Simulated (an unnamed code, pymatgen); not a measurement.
## Indexing a powder pattern

A single-phase powder gives the lines below with Cu Kα (mean) X-rays, λ = 1.54184 Å. Its formula is Al2Cr.

The pattern is calculated, not measured: kinematic powder X-ray diffraction, neutral independent atoms without anomalous dispersion, Lorentz-polarisation factor of an unpolarised beam without monochromator (pymatgen; isotropic B of 1.03 Å² (Cr) and 1.18 Å² (Al)). Listed are all lines between 10° and 80°, the first 10.

```csv
2θ (°),d (Å),I
23.885,3.7255,25.3
40.412,2.2320,100.0
42.005,2.1509,78.5
48.895,1.8628,2.8
59.703,1.5488,25.7
66.389,1.4081,1.6
67.160,1.3938,5.0
72.391,1.3054,1.1
75.666,1.2569,21.5
76.747,1.2418,9.3
```

Find the lattice, the cell and the symmetry.

The lines index on hexagonal axes, where 1/d² = 4(h² + hk + k²)/(3a²) + l²/c². Least squares over the listed lines gives 4/(3a²) = 0.072048 and 1/c² = 0.128685 Å⁻².

```
2θ (°)  1/d² obs  hkl  1/d² calc
23.885   0.07205  100    0.07205
40.412   0.20073  101    0.20073
42.005   0.21614  110    0.21614
48.895   0.28820  200    0.28819
59.703   0.41688  201    0.41688
66.389   0.50434  210    0.50434
67.160   0.51474  002    0.51474
72.391   0.58679  102    0.58679
75.666   0.63302  211    0.63302
76.747   0.64843  300    0.64843
```

Cell: a = 4.3019 Å, c = 2.7876 Å; volume 44.7 Å³.

In the true structure no condition holds for general hkl: the lattice is primitive. The space group sets no further condition on zones or rows. Absences alone leave P3, P-3, P312, P321, P3m1, P31m, P-31m, P-3m1, P6, P-6, P6/m, P622, P6mm, P-6m2, P-62m and P6/mmm; intensities must choose among them. The listed lines don't settle it: they also obey conditions that the true group lacks (for one, hhl: l=2n), since the lines that break them are weak, overlapped or out of range. Groups such as P31c, P-31c, P6_3mc, P-62c, P6_3/mmc, P6_3, P6_3/m and P6_322, each with conditions of its own, can't be excluded from this list.

In the model, 1 formula unit of Al2Cr fills the cell, 14.9 Å³ a site, density 3.94 g/cm³.

The pattern was computed from this structure, Al₂Cr, P6/mmm (no. 191):

```
site  atom    x    y    z
  1a    Cr    0    0    0
  2d    Al  2/3  1/3  1/2
```

The structure is made up (other elements in a known structure type) and was relaxed with DFT (PBE) in that symmetry; it need not be stable.

Wall times of the underlying runs (Al2Cr), all on 4 threads of Arm Neoverse V1, shared host:

| program | run | level | atoms | k-mesh | cutoff | wall time |
| --- | --- | --- | --- | --- | --- | --- |
| pymatgen | X-ray powder pattern | – | – | – | – | 1.5 s |
| unnamed code | cell relaxation | PBE, spin-polarised | 3 | 9×9×7 | 420 eV | 16 s |

[Logs are printed without paths, hosts, clocks, repeated set-up lines and the standing remarks that a program may print on its own settings, such as how far it seeks lower states.]

[A formula made up here can match a known compound.]
